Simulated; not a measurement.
# Simulated STM of Ru(0001)-(√3×√3)R30°-Cs, fcc site

What would an STM show on Ru(0001)-(√3×√3)R30°-Cs, fcc site at several biases?

Method: plane-wave DFT, PBEsol, built-in PAW, in the first sound run; inputs show where later runs differ.

## 1. Set-up

The cell holds 13 atoms: 12 Ru and 1 Cs. Its edges and angles: a = 4.677 Å, b = 4.677 Å, c = 27.074 Å, α = 90.0°, β = 90.0°, γ = 60.0°. Vacuum lies along c.

Structure file:

```cif
data_structure
_symmetry_space_group_name_H-M 'P 1'
_symmetry_Int_Tables_number 1
_cell_length_a 4.6765
_cell_length_b 4.6765
_cell_length_c 27.0742
_cell_angle_alpha 90.000
_cell_angle_beta 90.000
_cell_angle_gamma 60.000
_cell_volume 512.78
loop_
_atom_site_label
_atom_site_type_symbol
_atom_site_fract_x
_atom_site_fract_y
_atom_site_fract_z
_atom_site_occupancy
Ru1 Ru 0.00000 0.33333 0.31395 1
Ru2 Ru 0.33333 0.66667 0.31395 1
Ru3 Ru 0.66667 0.00000 0.31395 1
Ru4 Ru 0.00000 0.00000 0.39293 1
Ru5 Ru 0.33333 0.33333 0.39293 1
Ru6 Ru 0.66667 0.66667 0.39293 1
Ru7 Ru 0.00000 0.33333 0.47192 1
Ru8 Ru 0.33333 0.66667 0.47192 1
Ru9 Ru 0.66667 0.00000 0.47192 1
Ru10 Ru 0.00000 0.00000 0.55090 1
Ru11 Ru 0.33333 0.33333 0.55090 1
Ru12 Ru 0.66667 0.66667 0.55090 1
Cs13 Cs 0.33333 0.00000 0.68605 1
```

## 2. Relaxation

The structure is relaxed first, because levels and dipoles at a surface follow the positions of the outer atoms.

File input.yaml:

```yaml
crystal:
  lattice:
    - [4.6765371804, 0.0, 0.0]
    - [2.3382685902, 4.05, 0.0]
    - [0.0, 0.0, 27.0742162612]
  atoms:
    - { symbol: Ru, position: [0.0, 0.33333333, 0.3139518396] }
    - { symbol: Ru, position: [0.33333333, 0.66666667, 0.3139518396] }
    - { symbol: Ru, position: [0.66666667, 0.0, 0.3139518396] }
    - { symbol: Ru, position: [0.0, 0.0, 0.3929347353] }
    - { symbol: Ru, position: [0.33333333, 0.33333333, 0.3929347353] }
    - { symbol: Ru, position: [0.66666667, 0.66666667, 0.3929347353] }
    - { symbol: Ru, position: [0.0, 0.33333333, 0.471917631] }
    - { symbol: Ru, position: [0.33333333, 0.66666667, 0.471917631] }
    - { symbol: Ru, position: [0.66666667, 0.0, 0.471917631] }
    - { symbol: Ru, position: [0.0, 0.0, 0.5509005268] }
    - { symbol: Ru, position: [0.33333333, 0.33333333, 0.5509005268] }
    - { symbol: Ru, position: [0.66666667, 0.66666667, 0.5509005268] }
    - { symbol: Cs, position: [0.3333333333, 1.0, 0.6860481604] }
kpoints:
  mp_grid: { grid: [7, 7, 1] }
hamiltonian:
  xc: pbesol
scf:
  occupations: { method: fermi_dirac, width: 0.1 }
  convergence: { dr2_threshold: 1.0e-08 }
efield:
  axis: 3
  dipole_correction: true
  ramp_position: 0.97
  ramp_width: 0.06
relax:
  f_tol: 0.015
  max_steps: 90
  constraints: [{ sites: [0, 1, 2, 3, 4, 5] }]
output:
  write_potential: true
  write_density: true
  volumetric_format: npy
```

The run is started by

```bash
$ dft run input.yaml --threads 4 --pin off --max-ram 6144MiB --backend cpu --events-out ev --progress --plain --runs-dir out
```

Numbers of over 12 decimals in the logs are rounded to 6 here.

Log:

```text
Engine: dft, aarch64-unknown-linux-gnu
Pseudopotentials: kind: paw
Pseudopotential: Ru, paw, valence charge 16, recommended cutoff 420 eV (normal), Ru.paw
Pseudopotential: Cs, paw, valence charge 9, recommended cutoff 420 eV (normal), Cs.paw
Functional definition: PBEsol
  exchange = pbesol_x
  correlation = pbesol_c
Crystal: 13 atoms, lattice volume = 512.785 Å³
Basis set: ecut = 420 eV, 10021 PW (Γ), exchange–correlation on 64×64×384 points (8 copies of the dense FFT grid, shifted against one another)
Bands: 121, of which v1, the nominal top of the filled ones, is band 101 counted from 1 (100 counted from 0)
Symmetry: 6 space group operations
Space group: P31m (ITA 157), of the structure as read, at distance tolerance 8.0e-5 Å
k-points: 8 of 49 (time reversal used)
Non-local potential: Ru, projectors of the file, l = 0: 3, l = 1: 2, l = 2: 2, l = 3: 1
Non-local potential: Cs, projectors of the file, l = 0: 3, l = 1: 2, l = 2: 2, l = 3: 2
PAW form: soft (Blöchl's): semilocal exchange-correlation on the pseudo side does not see the compensation charge
PAW frozen core: Ru, regenerated for the run's functional, and the local potential with it (the file was generated under x = pbe(κ = 0.804, μ = 0.219515), c = pbe(β = 0.066725))
PAW frozen core: Cs, regenerated for the run's functional, and the local potential with it (the file was generated under x = pbe(κ = 0.804, μ = 0.219515), c = pbe(β = 0.066725))
PAW one-centre angular grid: Ru, 590 points (default); XC on 64 Gauss nodes
PAW one-centre angular grid: Cs, 194 points (default); XC on 64 Gauss nodes
Initial density: superposition of atomic densities (neutral atoms: chi_scale 0, normalization atom), corrected by the library's trained network
Initial wavefunctions: pseudopotential atomic-orbital guess
Functional: x = pbesol(κ = 0.804, μ = 0.123457), c = pbesol(β = 0.046)
SCF iter   1: F=—  HF=-75377.704250 eV  |F-HF|=—  |Δ(HF+E_count)|=         —  Δρ=1.24e-2  dr2=9.81e0  ethr=1.77e-3  p=0.289 e·Å  D=1.02e-1 V/Å  ΔV_dip=-2.76 eV  dr2_dipole=4.38e0  V_vac-E_F(+/−)=2.16/4.92 eV  ⟨swp⟩=8.0  Hψ=4211  notcnv=0
efield: sawtooth ramp at fractional position 0.9700 (set: `efield.ramp_position`, or a place that a band, a saddle search or an elastic batch's reference lends), width 0.0600; the density the first Hamiltonian is built on has a dipole p = 0.289 e·Å; the dipole correction subtracts the counter field D = 1.02e-1 V/Å, which shifts the + side's vacuum level by -2.76 eV against the − side's; the planar-averaged density in the ramp window peaks in size at 2.0e-5 e/Å³
preconditioner: auto → LDOS  [metal: Δε(μ)=0.043 eV  Ē_g=5.005 eV  σ=0.100 eV  W_gap=0.11  n_scr=110 (ndim 8)  ℏωp=16.8 eV  f_vac=0.542  D(μ)=14.82/eV (n_scr^D=108)  β→1.0]
SCF iter   2: F=—  HF=-75377.588564 eV  |F-HF|=—  |Δ(HF+E_count)|=   1.16e-1  Δρ=5.22e-3  dr2=2.42e-1  ethr=1.77e-3  p=0.297 e·Å  D=1.05e-1 V/Å  ΔV_dip=-2.84 eV  dr2_dipole=6.19e-3  V_vac-E_F(+/−)=2.31/5.15 eV  ⟨swp⟩=2.0  Hψ=1220  notcnv=0
SCF iter   3: F=—  HF=-75377.564042 eV  |F-HF|=—  |Δ(HF+E_count)|=   2.45e-2  Δρ=1.48e-3  dr2=1.85e-2  ethr=1.21e-4  p=0.302 e·Å  D=1.07e-1 V/Å  ΔV_dip=-2.89 eV  dr2_dipole=3.07e-3  V_vac-E_F(+/−)=2.31/5.20 eV  ⟨swp⟩=2.4  Hψ=1780  notcnv=0
SCF iter   4: F=—  HF=-75377.561459 eV  |F-HF|=—  |Δ(HF+E_count)|=   2.58e-3  Δρ=3.25e-4  dr2=2.65e-3  ethr=9.21e-6  p=0.304 e·Å  D=1.07e-1 V/Å  ΔV_dip=-2.90 eV  dr2_dipole=2.96e-4  V_vac-E_F(+/−)=2.30/5.21 eV  ⟨swp⟩=3.2  Hψ=1879  notcnv=0
SCF iter   5: F=—  HF=-75377.561239 eV  |F-HF|=—  |Δ(HF+E_count)|=   2.20e-4  Δρ=1.08e-4  dr2=1.54e-4  ethr=1.32e-6  p=0.306 e·Å  D=1.08e-1 V/Å  ΔV_dip=-2.92 eV  dr2_dipole=1.93e-7  V_vac-E_F(+/−)=2.30/5.22 eV  ⟨swp⟩=2.5  Hψ=1493  notcnv=0
SCF iter   6: F=—  HF=-75377.561248 eV  |F-HF|=—  |Δ(HF+E_count)|=   8.89e-6  Δρ=5.89e-5  dr2=4.09e-5  ethr=7.66e-8  p=0.308 e·Å  D=1.09e-1 V/Å  ΔV_dip=-2.94 eV  dr2_dipole=1.09e-6  V_vac-E_F(+/−)=2.29/5.23 eV  ⟨swp⟩=2.6  Hψ=1832  notcnv=0
SCF iter   7: F=—  HF=-75377.561209 eV  |F-HF|=—  |Δ(HF+E_count)|=   3.93e-5  Δρ=1.51e-5  dr2=4.79e-6  ethr=2.04e-8  p=0.309 e·Å  D=1.09e-1 V/Å  ΔV_dip=-2.95 eV  dr2_dipole=5.82e-7  V_vac-E_F(+/−)=2.29/5.24 eV  ⟨swp⟩=2.5  Hψ=1459  notcnv=0
SCF iter   8: F=—  HF=-75377.562272 eV  |F-HF|=—  |Δ(HF+E_count)|=   1.06e-3  Δρ=6.34e-6  dr2=5.95e-7  ethr=2.38e-9  p=0.309 e·Å  D=1.09e-1 V/Å  ΔV_dip=-2.95 eV  dr2_dipole=1.71e-7  V_vac-E_F(+/−)=2.28/5.24 eV  ⟨swp⟩=2.8  Hψ=1501  notcnv=0
SCF iter   9: F=—  HF=-75377.562273 eV  |F-HF|=—  |Δ(HF+E_count)|=   8.94e-7  Δρ=2.97e-6  dr2=2.10e-7  ethr=2.96e-10  p=0.310 e·Å  D=1.09e-1 V/Å  ΔV_dip=-2.96 eV  dr2_dipole=3.74e-9  V_vac-E_F(+/−)=2.28/5.24 eV  ⟨swp⟩=3.2  Hψ=1765  notcnv=0
SCF iter  10: F=—  HF=-75377.562273 eV  |F-HF|=—  |Δ(HF+E_count)|=   1.60e-7  Δρ=2.41e-6  dr2=1.31e-7  ethr=1.04e-10  p=0.310 e·Å  D=1.09e-1 V/Å  ΔV_dip=-2.96 eV  dr2_dipole=1.23e-8  V_vac-E_F(+/−)=2.28/5.24 eV  ⟨swp⟩=2.9  Hψ=1552  notcnv=0
SCF iter  11: F=—  HF=-75377.562273 eV  |F-HF|=—  |Δ(HF+E_count)|=   2.81e-8  Δρ=1.40e-6  dr2=4.25e-8  ethr=6.51e-11  p=0.310 e·Å  D=1.09e-1 V/Å  ΔV_dip=-2.96 eV  dr2_dipole=6.70e-10  V_vac-E_F(+/−)=2.28/5.24 eV  ⟨swp⟩=3.4  Hψ=1971  notcnv=0
SCF iter  12: F=-75377.562273 eV  HF=-75377.562273 eV  |F-HF|=1.82e-9  |Δ(HF+E_count)|=   3.62e-9  Δρ=5.63e-7  dr2=3.82e-9  ethr=4.98e-12  p=0.310 e·Å  D=1.09e-1 V/Å  ΔV_dip=-2.96 eV  dr2_dipole=9.85e-11  V_vac-E_F(+/−)=2.28/5.24 eV  ⟨swp⟩=7.8  Hψ=7089  notcnv=0
WARN: efield: at this solve's end the planar-averaged density reaches 1.01e-5 e/Å³ inside the ramp window [0.9331, 0.0669] (bound 1e-5 e/Å³), and -1.36e-6 e/Å³ on another of its planes; the window's nearer edge stands 6.69 Å from this solve's nearest atom along the axis. Its work functions, free energy, forces, stress, dipole, levels and responses can be off, and this figure does not tell by how much. A short vacuum, a low `basis.ecutwfc` or `basis.ecutrho_ratio` and negative occupations (`scf.occupations.method`) can put density there. See the manual's quickstart, § The vacuum guard
SCF 1 converged in 12 iterations: F = -75377.562273 eV  dr2 = 3.82e-9
  greatest PAW one-centre occupation: 0.999 electrons in one spin orbital (limit 2), on the Ru atom at site 1 (counted from 0), in its partial waves of l = 0
relax step   1: F+E_penalty+E_count = -75377.56227324 eV  Δ(F+E_penalty+E_count) = +0.000e0 eV  max|allowed force component| = 6.620e-1 eV/Å  Δτ_max = 0.0000 Å  (12 SCF iters, accepted)
Initial density: handed on by an earlier stage of this run
Initial wavefunctions: those handed on with the density
[...]
relax step   3: F+E_penalty+E_count = -75377.84619538 eV  Δ(F+E_penalty+E_count) = -1.061e-1 eV  max|allowed force component| = 4.355e-1 eV/Å  Δτ_max = 0.1954 Å  (12 SCF iters, accepted)
[...]
relax step   4: F+E_penalty+E_count = -75377.91374621 eV  Δ(F+E_penalty+E_count) = -6.755e-2 eV  max|allowed force component| = 1.972e-1 eV/Å  Δτ_max = 0.1955 Å  (12 SCF iters, accepted)
[...]
relax step   5: F+E_penalty+E_count = -75377.92443465 eV  Δ(F+E_penalty+E_count) = -1.069e-2 eV  max|allowed force component| = 1.122e-1 eV/Å  Δτ_max = 0.0688 Å  (10 SCF iters, accepted)
[...]
relax step   6: F+E_penalty+E_count = -75377.92765318 eV  Δ(F+E_penalty+E_count) = -3.219e-3 eV  max|allowed force component| = 2.106e-2 eV/Å  Δτ_max = 0.0468 Å  (9 SCF iters, accepted)
SCF iter   1: F=—  HF=-75377.926795 eV  |F-HF|=—  |Δ(HF+E_count)|=         —  Δρ=1.74e-4  dr2=1.82e-3  ethr=9.59e-6  p=0.355 e·Å  D=1.25e-1 V/Å  ΔV_dip=-3.39 eV  dr2_dipole=4.86e-4  V_vac-E_F(+/−)=1.83/5.23 eV  ⟨swp⟩=2.5  Hψ=1497  notcnv=0
efield: sawtooth ramp at fractional position 0.9700 (set: `efield.ramp_position`, or a place that a band, a saddle search or an elastic batch's reference lends), width 0.0600; the density the first Hamiltonian is built on has a dipole p = 0.355 e·Å; the dipole correction subtracts the counter field D = 1.25e-1 V/Å, which shifts the + side's vacuum level by -3.39 eV against the − side's; the planar-averaged density in the ramp window peaks in size at 4.1e-6 e/Å³
preconditioner: auto → LDOS  [metal: Δε(μ)=0.119 eV  Ē_g=5.092 eV  σ=0.100 eV  W_gap=0.29  n_scr=110 (ndim 8)  ℏωp=16.8 eV  f_vac=0.556  D(μ)=13.97/eV (n_scr^D=96)  β→1.0]
SCF iter   2: F=—  HF=-75377.926755 eV  |F-HF|=—  |Δ(HF+E_count)|=   4.02e-5  Δρ=5.16e-5  dr2=5.44e-5  ethr=9.08e-7  p=0.356 e·Å  D=1.25e-1 V/Å  ΔV_dip=-3.40 eV  dr2_dipole=8.33e-6  V_vac-E_F(+/−)=1.83/5.23 eV  ⟨swp⟩=2.0  Hψ=1146  notcnv=0
SCF iter   3: F=—  HF=-75377.926721 eV  |F-HF|=—  |Δ(HF+E_count)|=   3.34e-5  Δρ=4.15e-5  dr2=2.31e-5  ethr=2.71e-8  p=0.356 e·Å  D=1.26e-1 V/Å  ΔV_dip=-3.40 eV  dr2_dipole=9.62e-10  V_vac-E_F(+/−)=1.83/5.23 eV  ⟨swp⟩=3.0  Hψ=1822  notcnv=0
SCF iter   4: F=—  HF=-75377.926718 eV  |F-HF|=—  |Δ(HF+E_count)|=   2.76e-6  Δρ=5.56e-6  dr2=9.81e-7  ethr=1.15e-8  p=0.356 e·Å  D=1.26e-1 V/Å  ΔV_dip=-3.40 eV  dr2_dipole=1.12e-7  V_vac-E_F(+/−)=1.83/5.23 eV  ⟨swp⟩=2.1  Hψ=1416  notcnv=0
SCF iter   5: F=—  HF=-75377.927770 eV  |F-HF|=—  |Δ(HF+E_count)|=   1.05e-3  Δρ=2.27e-6  dr2=1.97e-7  ethr=4.88e-10  p=0.356 e·Å  D=1.26e-1 V/Å  ΔV_dip=-3.40 eV  dr2_dipole=1.17e-7  V_vac-E_F(+/−)=1.83/5.23 eV  ⟨swp⟩=2.8  Hψ=1635  notcnv=0
SCF iter   6: F=—  HF=-75377.927770 eV  |F-HF|=—  |Δ(HF+E_count)|=   3.59e-8  Δρ=7.86e-7  dr2=3.03e-8  ethr=9.82e-11  p=0.356 e·Å  D=1.26e-1 V/Å  ΔV_dip=-3.40 eV  dr2_dipole=2.32e-8  V_vac-E_F(+/−)=1.83/5.23 eV  ⟨swp⟩=2.2  Hψ=1547  notcnv=0
SCF iter   7: F=-75377.927770 eV  HF=-75377.927770 eV  |F-HF|=9.72e-9  |Δ(HF+E_count)|=   7.26e-9  Δρ=4.40e-7  dr2=3.67e-9  ethr=4.98e-12  p=0.356 e·Å  D=1.26e-1 V/Å  ΔV_dip=-3.40 eV  dr2_dipole=3.98e-10  V_vac-E_F(+/−)=1.83/5.23 eV  ⟨swp⟩=10.2  Hψ=6870  notcnv=0
SCF 7 converged in 7 iterations: F = -75377.927770 eV  dr2 = 3.67e-9
relax step   7: F+E_penalty+E_count = -75377.92777044 eV  Δ(F+E_penalty+E_count) = -1.173e-4 eV  max|allowed force component| = 1.311e-3 eV/Å  Δτ_max = 0.0098 Å  (7 SCF iters, accepted)
NSCF: frozen V_eff on 8 k-points
the band table was solved once a step of the walk had ended and its energy, with any forces and stress, was formed, with the checks that follow a solve (4159 applications of the Hamiltonian). They found nothing against the state; the energy, forces and stress were not computed again (output.eigenvalues in the input reference)
WARN: The output density's exchange-correlation potential varies sharply where the density is thin. Do not read a vacuum level from v_tot or v_xc, or from such a field of the output density. On a cell that repeats whose density bears no net charge and no dipole along the vacuum's axis use v_es (v_loc + v_h of the components); under efield.dipole_correction with no amplitude use v_es + v_field, which holds any externa [...]
SCF converged after 7 iterations
Free energy (F): -75377.927770 eV
Harris-Foulkes:  -75377.927770 eV  (|F-HF|=9.72e-9)
Internal energy: -75377.453796 eV  (E = F + TS)
E sigma→0 (E₀):  -75377.690783 eV
Entropy (-TS):   -0.473974 eV (-36.460 meV/atom)
Fermi energy:    6.130814 eV
Dipole field:    D = 0.125626 V/Å  (p = 0.356002 e·Å, saw-weighted, corrected)
Work function:   Φ+ = 1.8266 eV   Φ− = 5.2279 eV
Levels:          The Fermi level and band energies are counted from a zero that moves with the ramp; work functions are not
--- Per-component energies (eV) ---
  E_band       = -3995.272730
  E_kinetic    = 6303.684849
  E_local      = -400366.096602  (includes V_loc(G=0)·N_el)
  E_nonlocal   = 4174.178304
  E_hartree    = 195763.042624
  E_xc         = -2438.275855
  E_vxc        = -2979.485715  (∫ρ·V_xc dr)
  E_paw        = -45778.564176  (= ΣΔE_a)
  E_vpaw       = -2693.698245  (= ΣTr[D̂ρ^β])
  E_aug_tail   = -0.002490  (compensation charges beyond the density's cutoff)
  E_efield     = 0.022361  (sawtooth field / dipole correction)
  E_vefield    = 40.077151  (∫n·V_field dr)
  E_ewald      = 166961.373477
  E_core_change = 3.183712  (= ΣΔE_core)
  E_smearing   = -0.473974  (= −TS)
  E_closure    = -0.000000  (closes the sum)
  Σ components = -75377.927770   (vs F -75377.927770, Δ=0.00e0)
--- Forces (eV/Å), atoms counted from 1 ---
  atom   1  Ru     0.00985693    -0.01707270     0.82827234
  atom   2  Ru     0.00985693     0.01707270     0.82827234
  atom   3  Ru    -0.01971385     0.00000000     0.82827234
  atom   4  Ru     0.01927387     0.00000000    -0.82763924
  atom   5  Ru    -0.00963693    -0.01669166    -0.82763924
  atom   6  Ru    -0.00963693     0.01669166    -0.82763924
  atom   7  Ru     0.00065552    -0.00113540    -0.00039981
  atom   8  Ru     0.00065552     0.00113540    -0.00039981
  atom   9  Ru    -0.00131105     0.00000000    -0.00039981
  atom  10  Ru    -0.00016339     0.00000000     0.00002958
  atom  11  Ru     0.00008169     0.00014150     0.00002958
  atom  12  Ru     0.00008169    -0.00014150     0.00002958
  atom  13  Cs     0.00000000     0.00000000    -0.00082286
  max |Σ_I F_I| component: 3.42e-5 eV/Å
--- Band table (eV; the first three rows and the last of 8) ---
  k-point 0: bands = [... 97 lower, 5.4036, 5.4852, 5.5171, 6.3307, 6.3307, 6.4692, 6.6526, 6.6526, ... 16 higher]
  k-point 1: bands = [... 97 lower, 5.3733, 5.4727, 5.6241, 5.9351, 6.2524, 6.3318, 6.4770, 6.5868, ... 16 higher]
  k-point 2: bands = [... 97 lower, 5.5412, 5.6080, 5.8496, 5.9838, 6.0355, 6.2664, 6.2831, 6.6064, ... 16 higher]
  k-point 7: bands = [... 97 lower, 6.0314, 6.0541, 6.1727, 6.3950, 6.4322, 6.5197, 6.5377, 6.6413, ... 16 higher]
--- Relaxed structure (7 steps of the walk, 7 accepted, 0 SCFs on fresh bases) ---
  F+E_penalty+E_count = -75377.92777044 eV   max|allowed force component| = 1.311e-3 eV/Å
  atoms:
    - { symbol: Ru, position: [-5.551115123125783e-17, 0.333333, 0.313952] }
    - { symbol: Ru, position: [0.333333, 0.666667, 0.313952] }
    - { symbol: Ru, position: [0.666667, 0.0, 0.313952] }
    - { symbol: Ru, position: [1.6666666309170168e-9, 0.0, 0.3929347353] }
    - { symbol: Ru, position: [0.333333, 0.333333, 0.3929347353] }
    - { symbol: Ru, position: [0.666667, 0.666667, 0.3929347353] }
    - { symbol: Ru, position: [-0.000124692, 0.333458, 0.470946] }
    - { symbol: Ru, position: [0.333333, 0.666542, 0.470946] }
    - { symbol: Ru, position: [0.666791, 0.0, 0.470946] }
    - { symbol: Ru, position: [-0.00423714, 0.0, 0.547006] }
    - { symbol: Ru, position: [0.333333, 0.337570, 0.547006] }
    - { symbol: Ru, position: [0.670904, 0.662430, 0.547006] }
    - { symbol: Cs, position: [0.333333, 1.0, 0.659745] }
```

Run time: 2 min. Hardware: 4 threads of Arm Neoverse V1, shared host; peak memory 1.6 GiB.

Relaxation path:

```tsv
step	energy less that of the first step (eV)	largest force component (eV/Å)
1	0.0000	0.6620
2	-0.1779	0.5564
3	-0.2839	0.4355
4	-0.3515	0.1972
5	-0.3622	0.1122
6	-0.3654	0.0211
7	-0.3655	0.0013
```

Forces are held to the 6 operations that the run works with; a distortion that breaks them can't arise in this run.

The atoms that moved most (Å):

```tsv
atom	dx	dy	dz	length
Cs13	0.000	0.000	-0.712	0.712
Ru11	0.010	0.017	-0.105	0.107
Ru12	0.010	-0.017	-0.105	0.107
Ru10	-0.020	0.000	-0.105	0.107
Ru7	0.000	0.001	-0.026	0.026
Ru8	0.000	-0.001	-0.026	0.026
Ru9	0.001	0.000	-0.026	0.026
```

Numbers from this step:

* energy at zero smearing: -75377.6908 eV
* work function, upper face: 1.827 eV
* work function, lower face: 5.228 eV
* dipole along the normal: 0.3560 e·Å
* step between the vacuum levels: -3.401 eV

The relaxation took 7 steps and lowered the energy by 0.37 eV; the largest force on the free atoms ends at 0.0013 eV/Å.

The work function of the upper face is 1.83 eV.

(Part 1 of 3 ends here.)

[Logs are printed without paths, hosts, clocks, repeated set-up lines and the standing remarks that a program may print on its own settings, such as how far it seeks lower states.]

[Hosts, paths, dates, database ids (printed as entryN), source tags and the programs' standing remarks are cut or masked in the printed files.]
